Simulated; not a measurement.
# The 1T-NiTe2 bilayer (AA) between two gates, part 2 of 3

How do the bands of the 1T-NiTe2 bilayer (AA) follow a displacement field between two gates?

Plane-wave DFT, PBE-D3(BJ), built-in PAW.

So far. Step 2 (Relaxing the slab): The lattice constant a goes from 3.780 to 3.795 Å.

## 3. Gated layer, displacement field 0, start network

The slab is cut off from its images along the normal. Two sheets of opposite charge stand for the gates, so the stack stays neutral in a displacement field; barriers ahead of the sheets keep electrons from leaking to them. The uncharged case sets the zero.

The cell differs from the one that the last finished run ended in (c 47.608 → 46.210 Å).

Contents of input.yaml:

```yaml
crystal:
  lattice:
    - [3.7949016228, 0.0, 0.0]
    - [-1.8974508114, 3.2864812102, 0.0]
    - [0.0, 0.0, 46.2098038971]
  atoms:
    - { symbol: Te, position: [0.6666666667, 0.3333333333, 0.4144142235] }
    - { symbol: Ni, position: [0.0, 0.0, 0.4439017766] }
    - { symbol: Te, position: [0.3333333333, 0.6666666667, 0.4722791804] }
    - { symbol: Te, position: [0.6666666667, 0.3333333333, 0.5277208196] }
    - { symbol: Ni, position: [0.0, 0.0, 0.5560982234] }
    - { symbol: Te, position: [0.3333333333, 0.6666666667, 0.5855857765] }
  periodic: [true, true, false]
  symmetry: { detect: true }
kpoints:
  mp_grid: { grid: [24, 24, 1] }
  band_path:
    path: [[0, 0, 0], [0.5, 0, 0], [0.33333333, 0.33333333, 0], [0, 0, 0]]
    npoints: 16
hamiltonian:
  xc: pbe
  dispersion: d3bj
scf:
  occupations: { method: fermi_dirac, width: 0.02585 }
  convergence: { dr2_threshold: 1.0e-10 }
output:
  forces: true
  eigenvalues: true
  dos: { projected: true, e_range: [-3, 3], de: 0.01 }
  write_potential: true
  write_density: true
  volumetric_format: npy
  elf: true
external_charges:
  - { charge: 0, barrier: 10, axis: 3, height: 30.56, sigma: 0.25 }
  - { charge: 0, barrier: 10, axis: 3, height: 15.65, sigma: 0.25 }
```

Launch:

```
$ dft run input.yaml --threads 4 --pin off --max-ram 16384MiB --backend cpu --events-out ev --progress --plain --runs-dir out
```

Numbers of over 12 decimals in the logs are rounded to 6 here.

What it wrote:

```text
[...]
Crystal: 6 atoms, lattice volume = 576.323 Å³
Basis set: ecut = 420 eV, 11243 PW (Γ), exchange–correlation on 54×54×640 points (8 copies of the dense FFT grid, shifted against one another)
Bands: 60, of which v1, the nominal top of the filled ones, is band 50 counted from 1 (49 counted from 0)
Symmetry: 6 space group operations
k-points: 61 of 576 (time reversal used)
[...]
SCF iter   1: F=—  HF=-39602.747324 eV  |F-HF|=—  |Δ(HF+E_count)|=         —  Δρ=3.21e-3  dr2=5.45e-2  ethr=1.77e-3  ⟨swp⟩=21.4  Hψ=28536  notcnv=0  defer=48
[...]
SCF iter  12: F=-39602.733922 eV  HF=-39602.733922 eV  |F-HF|=5.68e-10  |Δ(HF+E_count)|=   3.43e-9  Δρ=8.94e-8  dr2=3.22e-11  ethr=1.00e-12  ⟨swp⟩=25.2  Hψ=30964  notcnv=0
SCF 1 converged in 12 iterations: F = -39602.733922 eV  dr2 = 3.22e-11
[...]
NSCF: frozen V_eff on 49 k-points
[...]
SCF converged after 12 iterations
Free energy (F): -39602.733922 eV
[...]
Internal energy: -39602.724691 eV  (E = F + TS)
E sigma→0 (E₀):  -39602.729306 eV
Entropy (-TS):   -0.009232 eV (-1.539 meV/atom)
Fermi energy:    -4.454921 eV
[...]
--- Forces (eV/Å), atoms and charges each counted from 1 ---
  atom   1  Te     0.00000000    -0.00000000    -0.01554959
  atom   2  Ni     0.00000000    -0.00000000     0.01053370
  atom   3  Te     0.00000000     0.00000000     0.03627106
  atom   4  Te    -0.00000000    -0.00000000    -0.03627066
  atom   5  Ni     0.00000000     0.00000000    -0.01053326
  atom   6  Te     0.00000000     0.00000000     0.01555837
  external charge   1     0.00000000     0.00000000     0.01813413
  external charge   2     0.00000000     0.00000000    -0.01814348
  max |Σ_I F_I| component, the external charges' with the atoms': 2.71e-7 eV/Å
--- Band table (eV; the first three rows and the last of 61) ---
  k-point 0: bands = [... 46 lower, -4.4564, -4.0662, -4.0662, -3.2676, -3.1247, -3.1247, -2.7683, -2.7683, ... 6 higher]
  k-point 1: bands = [... 46 lower, -4.5118, -4.2123, -4.1070, -3.2810, -3.1795, -3.1357, -2.8710, -2.7583, ... 6 higher]
  k-point 2: bands = [... 46 lower, -4.6602, -4.5821, -4.2278, -3.6392, -3.1991, -3.1685, -2.9896, -2.7339, ... 6 higher]
  k-point 60: bands = [... 46 lower, -6.2495, -6.2495, -6.0252, -6.0252, -4.5752, -4.5752, -3.1788, -3.1788, ... 6 higher]
```

The job ended after 2.1 min (4 threads of Arm Neoverse V1, shared host; peak memory 2.2 GiB; 8.4 min of CPU time).

In the SCF lines HF is the Harris–Foulkes energy and dr2 the Hartree energy of the density residual, in eV; the loop may stop once dr2 is under the threshold and the program's other checks hold. Hψ counts applications of the Hamiltonian.

Numbers from this step:

| Quantity | Value |
| --- | --- |
| energy at zero smearing | -39602.7293 eV |
| potential beyond the upper barrier and gate, less the barrier, from the Fermi level | 4.455 eV |

Running mean over a fixed 2.7 Å (it still follows the layers) of the planar mean; beyond a gate it holds the 10 eV model barrier. Table of electron's electrostatic potential energy less the Fermi level by z:

z (Å), electron's electrostatic potential energy less the Fermi level (eV) and a bar from the least value:
```
        4       14.5 ##############################
        5       14.5 ##############################
        6       14.5 ##############################
        7       14.5 ##############################
        8       14.5 ##############################
        9       14.5 ##############################
       10       14.5 ##############################
       11       14.5 ##############################
       12       14.5 ##############################
       13       14.5 ##############################
       14       14.4 ##############################
       15       11.8 ##########################
       16        8.1 ####################
       17        4.0 ##############
       18        1.5 ##########
       19       -2.1 #####
       20       -5.2 
       21       -5.3 
       22       -2.8 ####
       23       -1.1 ######
       24       -2.2 #####
       25       -5.1 
       26       -5.3 
       27       -3.0 ###
       28        1.0 ##########
       29        3.2 #############
       30        7.3 ###################
       31       11.1 #########################
       32       14.2 ##############################
       33       14.5 ##############################
       34       14.5 ##############################
       35       14.5 ##############################
       36       14.5 ##############################
       37       14.5 ##############################
       38       14.5 ##############################
       39       14.5 ##############################
       40       14.5 ##############################
       41       14.5 ##############################
       42       14.5 ##############################
```

The density of states has structure finer than the step of the table below, so its rows give means over 0.2 eV, whole bins alone (the curve runs from -3 to 1.99 eV). Peaks (eV: height): -2.79: 14.0, -2.49: 13.8, -2.08: 44.2, -1.80: 19.2, -1.62: 19.0, 1.11: 8.27, 1.47: 9.72.

The density of states by energy, zero at the Fermi level; means over each step:

| energy (eV) | density of states (states/eV a cell) |
| --- | --- |
| -2.8 | 7.69 |
| -2.6 | 7.99 |
| -2.4 | 9.03 |
| -2.2 | 11.1 |
| -2.0 | 15.6 |
| -1.8 | 10.7 |
| -1.6 | 8.24 |
| -1.4 | 5.25 |
| -1.2 | 4.80 |
| -1.0 | 5.12 |
| -0.8 | 3.18 |
| -0.6 | 2.51 |
| -0.4 | 1.82 |
| -0.2 | 3.01 |
| 0.0 | 4.23 |
| 0.2 | 4.62 |
| 0.4 | 3.36 |
| 0.6 | 2.35 |
| 0.8 | 5.14 |
| 1.0 | 4.67 |
| 1.2 | 4.68 |
| 1.4 | 5.78 |
| 1.6 | 4.44 |
| 1.8 | 2.47 |

Projected DOS per atom over height of the atomic layer and energy from the Fermi level. Layers: Te Ni Te Te Ni Te from below.

Values in states/eV, 22 rows by 6 columns, each cell a mean:
```
0.1 0.0 0.2 0.2 0.0 0.1
0.8 0.4 1.1 1.1 0.4 0.8
1.0 0.6 1.3 1.3 0.6 1.0
0.8 0.5 0.9 0.9 0.5 0.8
0.9 0.6 0.9 0.9 0.6 0.9
0.8 0.5 0.7 0.7 0.5 0.8
0.4 0.3 0.4 0.4 0.3 0.4
0.8 0.6 0.5 0.5 0.6 0.8
1.0 0.7 0.6 0.6 0.7 1.0
0.7 0.4 0.5 0.5 0.4 0.7
0.4 0.2 0.3 0.3 0.2 0.4
0.5 0.3 0.4 0.4 0.3 0.5
0.6 0.4 0.6 0.6 0.4 0.6
1.0 0.8 0.8 0.8 0.8 1.0
0.7 1.2 0.5 0.5 1.2 0.7
0.8 2.2 0.5 0.5 2.2 0.8
0.9 3.5 0.6 0.6 3.5 0.9
0.6 6.3 0.4 0.4 6.3 0.6
0.4 4.9 0.3 0.3 4.9 0.4
0.8 3.2 0.6 0.6 3.2 0.8
0.7 2.5 0.7 0.7 2.5 0.7
0.5 1.9 0.6 0.6 1.9 0.5
```
Columns: height of the atomic layer (Å) from 19.1 to 27.1 (not evenly spaced); rows upwards: energy from the Fermi level (eV) from -2.98 to 1.97.

Electronic bands along the path, in eV, zero at the Fermi level:

| point | band 47 | band 48 | band 49 | band 50 | band 51 | band 52 | band 53 | band 54 |
| --- | --- | --- | --- | --- | --- | --- | --- | --- |
| Γ | 0.00 | 0.39 | 0.39 | 1.19 | 1.33 | 1.33 | 1.69 | 1.69 |
| halfway | -1.18 | -1.14 | -0.73 | -0.20 | -0.03 | 1.03 | 1.40 | 1.77 |
| M | -2.08 | -2.00 | -1.98 | -1.10 | 0.36 | 0.83 | 1.16 | 1.71 |
| halfway | -1.96 | -1.79 | -1.63 | -1.31 | 0.19 | 0.40 | 0.83 | 1.51 |
| K | -1.79 | -1.79 | -1.57 | -1.57 | -0.12 | -0.12 | 1.28 | 1.28 |
| halfway | -1.37 | -1.32 | -0.96 | -0.42 | 0.42 | 0.61 | 0.82 | 1.73 |
| Γ | 0.00 | 0.39 | 0.39 | 1.19 | 1.33 | 1.33 | 1.69 | 1.69 |

ELF in the ca plane at fractional y = 0.000, with atoms of Ni within 0.2 Å of it. It is the smooth field of the valence electrons, not physical close to the nuclei.

Values, 6 rows by 16 columns, each cell a mean:
```
0.00 0.00 0.00 0.00 0.00 0.01 0.08 0.22 0.32 0.27 0.20 0.05 0.20 0.27 0.32 0.22
0.00 0.00 0.00 0.00 0.01 0.09 0.37 0.50 0.28 0.33 0.45 0.19 0.46 0.33 0.28 0.50
0.00 0.00 0.00 0.00 0.02 0.24 0.63 0.54 0.38 0.43 0.54 0.36 0.54 0.43 0.38 0.54
0.00 0.00 0.00 0.00 0.02 0.20 0.59 0.55 0.37 0.43 0.54 0.32 0.54 0.43 0.37 0.55
0.00 0.00 0.00 0.00 0.00 0.05 0.25 0.41 0.24 0.27 0.37 0.13 0.37 0.27 0.24 0.41
0.00 0.00 0.00 0.00 0.00 0.01 0.05 0.18 0.40 0.31 0.16 0.03 0.16 0.31 0.40 0.18
```
Columns run along c (16.0 Å, from fractional 0.26 to 0.60 of the cell), rows up along a (3.8 Å). Atoms in or near the plane, at fractional coordinates: Ni at (0.44, 0.00), Ni at (0.56, 0.00).

Electrostatic potential energy in the ca plane at fractional y = 0.000, with atoms of Ni within 0.2 Å of it. With pseudopotentials it is smooth inside the atoms' cores, unlike the true potential.

Ten even steps from '0' (-53 eV) to '9' (10 eV), each cell a mean:
```
99999999999888888888873000478888888750002678
99999999999888888888776323677888887774235778
99999999999888888877777767777778877777677777
99999999999888888877667777766777776677777767
99999999999888888776667777766677776667777666
99999999999888888876667777766777776667777666
99999999999888888877777777777777777777777777
99999999999888888887777555777788877776556777
99999999999888888888875101578888888762004778
99999999999888888888872000378888888740001678
```
Columns run along c (16.0 Å, from fractional 0.26 to 0.60 of the cell; values clipped at the 3rd and 97th percentile), rows up along a (3.8 Å). Atoms in or near the plane, at fractional coordinates: Ni at (0.44, 0.00), Ni at (0.56, 0.00).

Valence density in the ca plane at fractional y = 0.000, with atoms of Ni within 0.2 Å of it. It is the smooth field of the valence electrons, not physical close to the nuclei.

Ten steps, logarithmic in the rise over the least value, from '0' (0 e/Å³) to '9' (45 e/Å³), each cell a mean:
```
00000000000000000000013787310000000025874100
00000000000000000000001343100000000012432100
00000000000000000000011111110000000011111100
00000000000000000000111000111000001110001111
00000000000000000001111000111100011110000111
00000000000000000001111000111100001110000111
00000000000000000000111111111000000111111110
00000000000000000000001222100000000011221100
00000000000000000000002565200000000014663100
00000000000000000000013898310000000026995100
```
Columns run along c (16.0 Å, from fractional 0.26 to 0.60 of the cell), rows up along a (3.8 Å). Atoms in or near the plane, at fractional coordinates: Ni at (0.44, 0.00), Ni at (0.56, 0.00).

There is no gap.

## 4. Gated layer, displacement field 0.905 V/nm

Edit input.yaml of step 3 so:

```diff
@@ -28,3 +28,2 @@
   eigenvalues: true
-  dos: { projected: true, e_range: [-3, 3], de: 0.01 }
   write_potential: true
@@ -32,5 +31,6 @@
   volumetric_format: npy
-  elf: true
 external_charges:
   - { charge: 0, barrier: 10, axis: 3, height: 30.56, sigma: 0.25 }
+  - { charge: -0.006236, axis: 3, height: 32.06, sigma: 0.5 }
   - { charge: 0, barrier: 10, axis: 3, height: 15.65, sigma: 0.25 }
+  - { charge: 0.006236, axis: 3, height: 14.15, sigma: 0.5 }
```

What it wrote:

```text
[...]
Crystal: 6 atoms, lattice volume = 576.323 Å³
Basis set: ecut = 420 eV, 11243 PW (Γ), exchange–correlation on 54×54×640 points (8 copies of the dense FFT grid, shifted against one another)
Bands: 60, of which v1, the nominal top of the filled ones, is band 50 counted from 1 (49 counted from 0)
Symmetry: 6 space group operations
k-points: 61 of 576 (time reversal used)
[...]
SCF iter   1: F=—  HF=-39606.918072 eV  |F-HF|=—  |Δ(HF+E_count)|=         —  Δρ=7.11e-2  dr2=3.23e1  ethr=3.10e-3  ⟨swp⟩=20.6  Hψ=27015  notcnv=0  defer=5
[...]
SCF iter  15: F=-39602.732028 eV  HF=-39602.732028 eV  |F-HF|=2.57e-9  |Δ(HF+E_count)|=   2.26e-9  Δρ=9.06e-8  dr2=4.45e-11  ethr=1.00e-12  ⟨swp⟩=26.8  Hψ=30661  notcnv=0
SCF 1 converged in 15 iterations: F = -39602.732028 eV  dr2 = 4.45e-11
[...]
SCF converged after 15 iterations
Free energy (F): -39602.732028 eV
[...]
Internal energy: -39602.722797 eV  (E = F + TS)
E sigma→0 (E₀):  -39602.727412 eV
Entropy (-TS):   -0.009232 eV (-1.539 meV/atom)
Fermi energy:    -4.455479 eV
[...]
--- Forces (eV/Å), atoms and charges each counted from 1 ---
  atom   1  Te    -0.00000000    -0.00000000    -0.01706928
  atom   2  Ni    -0.00000000    -0.00000000     0.00914450
  atom   3  Te     0.00000000     0.00000000     0.03987341
  atom   4  Te    -0.00000000     0.00000000    -0.03263870
  atom   5  Ni     0.00000000     0.00000000    -0.01186951
  atom   6  Te     0.00000000     0.00000000     0.01447582
  external charge   1     0.00000000     0.00000000     0.01720851
  external charge   2     0.00000000     0.00000000    -0.00028255
  external charge   3     0.00000000     0.00000000    -0.01912366
  external charge   4     0.00000000     0.00000000     0.00028159
  max |Σ_I F_I| component, the external charges' with the atoms': 1.34e-7 eV/Å
--- Band table (eV; the first three rows and the last of 61) ---
  k-point 0: bands = [... 46 lower, -4.4570, -4.0668, -4.0668, -3.2682, -3.1253, -3.1253, -2.7688, -2.7688, ... 6 higher]
  k-point 1: bands = [... 46 lower, -4.5123, -4.2129, -4.1075, -3.2816, -3.1801, -3.1363, -2.8716, -2.7589, ... 6 higher]
  k-point 2: bands = [... 46 lower, -4.6608, -4.5826, -4.2284, -3.6398, -3.1996, -3.1691, -2.9902, -2.7345, ... 6 higher]
  k-point 60: bands = [... 46 lower, -6.2502, -6.2499, -6.0276, -6.0240, -4.5772, -4.5743, -3.1808, -3.1780, ... 6 higher]
```

Wall time 2.3 min (4 threads); peak memory 1.9 GiB; 9.1 min of CPU time.

Numbers from this step:

```yaml
energy_at_zero_smearing: -39602.7274 eV
potential_beyond_the_upper_barrier_and_gate_less_the_barrier_from_the_fermi_level: 4.785 eV
```

Electronic bands along the path, in eV, zero at the Fermi level:

| point | band 47 | band 48 | band 49 | band 50 | band 51 | band 52 | band 53 | band 54 |
| --- | --- | --- | --- | --- | --- | --- | --- | --- |
| Γ | 0.00 | 0.39 | 0.39 | 1.19 | 1.33 | 1.33 | 1.69 | 1.69 |
| halfway | -1.18 | -1.14 | -0.73 | -0.20 | -0.03 | 1.03 | 1.40 | 1.77 |
| M | -2.08 | -2.00 | -1.98 | -1.10 | 0.36 | 0.83 | 1.16 | 1.71 |
| halfway | -1.96 | -1.79 | -1.63 | -1.31 | 0.19 | 0.40 | 0.83 | 1.51 |
| K | -1.79 | -1.79 | -1.57 | -1.57 | -0.12 | -0.12 | 1.27 | 1.28 |
| halfway | -1.37 | -1.32 | -0.96 | -0.42 | 0.42 | 0.61 | 0.82 | 1.73 |
| Γ | 0.00 | 0.39 | 0.39 | 1.19 | 1.33 | 1.33 | 1.69 | 1.69 |

There is no gap.

Of the bands kept, 5 cross the Fermi level on this path.

## 5. Gated layer, displacement field 1.81 V/nm

Edit input.yaml of step 4 so:

```diff
@@ -33,4 +33,4 @@
   - { charge: 0, barrier: 10, axis: 3, height: 30.56, sigma: 0.25 }
-  - { charge: -0.006236, axis: 3, height: 32.06, sigma: 0.5 }
+  - { charge: -0.012472, axis: 3, height: 32.06, sigma: 0.5 }
   - { charge: 0, barrier: 10, axis: 3, height: 15.65, sigma: 0.25 }
-  - { charge: 0.006236, axis: 3, height: 14.15, sigma: 0.5 }
+  - { charge: 0.012472, axis: 3, height: 14.15, sigma: 0.5 }
```

What it wrote:

```text
[...]
Crystal: 6 atoms, lattice volume = 576.323 Å³
Basis set: ecut = 420 eV, 11243 PW (Γ), exchange–correlation on 54×54×640 points (8 copies of the dense FFT grid, shifted against one another)
Bands: 60, of which v1, the nominal top of the filled ones, is band 50 counted from 1 (49 counted from 0)
Symmetry: 6 space group operations
k-points: 61 of 576 (time reversal used)
[...]
--- Band table (eV; the first three rows and the last of 61) ---
  k-point 0: bands = [... 46 lower, -4.4586, -4.0684, -4.0684, -3.2700, -3.1269, -3.1269, -2.7704, -2.7704, ... 6 higher]
  k-point 1: bands = [... 46 lower, -4.5140, -4.2145, -4.1092, -3.2833, -3.1819, -3.1379, -2.8732, -2.7605, ... 6 higher]
  k-point 2: bands = [... 46 lower, -4.6625, -4.5842, -4.2300, -3.6414, -3.2013, -3.1707, -2.9919, -2.7361, ... 6 higher]
  k-point 60: bands = [... 46 lower, -6.2519, -6.2515, -6.0310, -6.0237, -4.5803, -4.5744, -3.1838, -3.1782, ... 6 higher]
[key lines of the parts left out:]
SCF converged after 15 iterations
Free energy (F): -39602.726347 eV
Fermi energy:    -4.457116 eV
```

It took 2.3 min on 4 threads; peak memory 1.9 GiB.

The electronic bands at the labelled points (eV, zero at the Fermi level):

(Unchanged from step 4.)

There is no gap.

Of the bands kept, 5 cross the Fermi level on this path.

## 6. Gated layer, displacement field 2.71 V/nm

Edit input.yaml of step 5 so:

```diff
@@ -33,4 +33,4 @@
   - { charge: 0, barrier: 10, axis: 3, height: 30.56, sigma: 0.25 }
-  - { charge: -0.012472, axis: 3, height: 32.06, sigma: 0.5 }
+  - { charge: -0.018708, axis: 3, height: 32.06, sigma: 0.5 }
   - { charge: 0, barrier: 10, axis: 3, height: 15.65, sigma: 0.25 }
-  - { charge: 0.012472, axis: 3, height: 14.15, sigma: 0.5 }
+  - { charge: 0.018708, axis: 3, height: 14.15, sigma: 0.5 }
```

What it wrote:

```text
[...]
Crystal: 6 atoms, lattice volume = 576.323 Å³
Basis set: ecut = 420 eV, 11243 PW (Γ), exchange–correlation on 54×54×640 points (8 copies of the dense FFT grid, shifted against one another)
Bands: 60, of which v1, the nominal top of the filled ones, is band 50 counted from 1 (49 counted from 0)
Symmetry: 6 space group operations
k-points: 61 of 576 (time reversal used)
[...]
--- Band table (eV; the first three rows and the last of 61) ---
  k-point 0: bands = [... 46 lower, -4.4614, -4.0711, -4.0711, -3.2731, -3.1296, -3.1296, -2.7730, -2.7730, ... 6 higher]
  k-point 1: bands = [... 46 lower, -4.5167, -4.2172, -4.1119, -3.2861, -3.1848, -3.1407, -2.8758, -2.7631, ... 6 higher]
  k-point 2: bands = [... 46 lower, -4.6652, -4.5869, -4.2327, -3.6442, -3.2040, -3.1734, -2.9948, -2.7387, ... 6 higher]
  k-point 60: bands = [... 46 lower, -6.2548, -6.2541, -6.0354, -6.0245, -4.5845, -4.5757, -3.1878, -3.1795, ... 6 higher]
[key lines of the parts left out:]
SCF converged after 15 iterations
Free energy (F): -39602.716878 eV
Fermi energy:    -4.459842 eV
```

Wall time 2.4 min (4 threads); peak memory 1.9 GiB; 9.3 min of CPU time.

Electronic bands along the path, in eV, zero at the Fermi level:

| point | band 47 | band 48 | band 49 | band 50 | band 51 | band 52 | band 53 | band 54 |
| --- | --- | --- | --- | --- | --- | --- | --- | --- |
| Γ | 0.00 | 0.39 | 0.39 | 1.19 | 1.33 | 1.33 | 1.69 | 1.69 |
| halfway | -1.18 | -1.14 | -0.73 | -0.20 | -0.03 | 1.03 | 1.40 | 1.77 |
| M | -2.08 | -2.01 | -1.98 | -1.10 | 0.36 | 0.83 | 1.16 | 1.71 |
| halfway | -1.96 | -1.79 | -1.63 | -1.31 | 0.19 | 0.40 | 0.83 | 1.51 |
| K | -1.79 | -1.79 | -1.58 | -1.56 | -0.12 | -0.12 | 1.27 | 1.28 |
| halfway | -1.37 | -1.32 | -0.96 | -0.42 | 0.42 | 0.61 | 0.82 | 1.73 |
| Γ | 0.00 | 0.39 | 0.39 | 1.19 | 1.33 | 1.33 | 1.69 | 1.69 |

There is no gap.

Of the bands kept, 5 cross the Fermi level on this path.

(Continued in part 3 of 3.)

[Logs are printed without paths, hosts, clocks, repeated set-up lines and the standing remarks that a program may print on its own settings, such as how far it seeks lower states.]

[Hosts, paths, dates, database ids (printed as entryN), source tags and the programs' standing remarks are cut or masked in the printed files.]

[Maps of the electrostatic potential energy from the program leave out the sawtooth potential of an applied field or a dipole correction, so their vacuum need not be flat; planar profiles and work functions include it.]

[The density of states shown here was stored with 400 of the rows of the run's finer table, so its peaks can read low, often by over a quarter, or be missed, and its means over a window can be off by a tenth or more.]
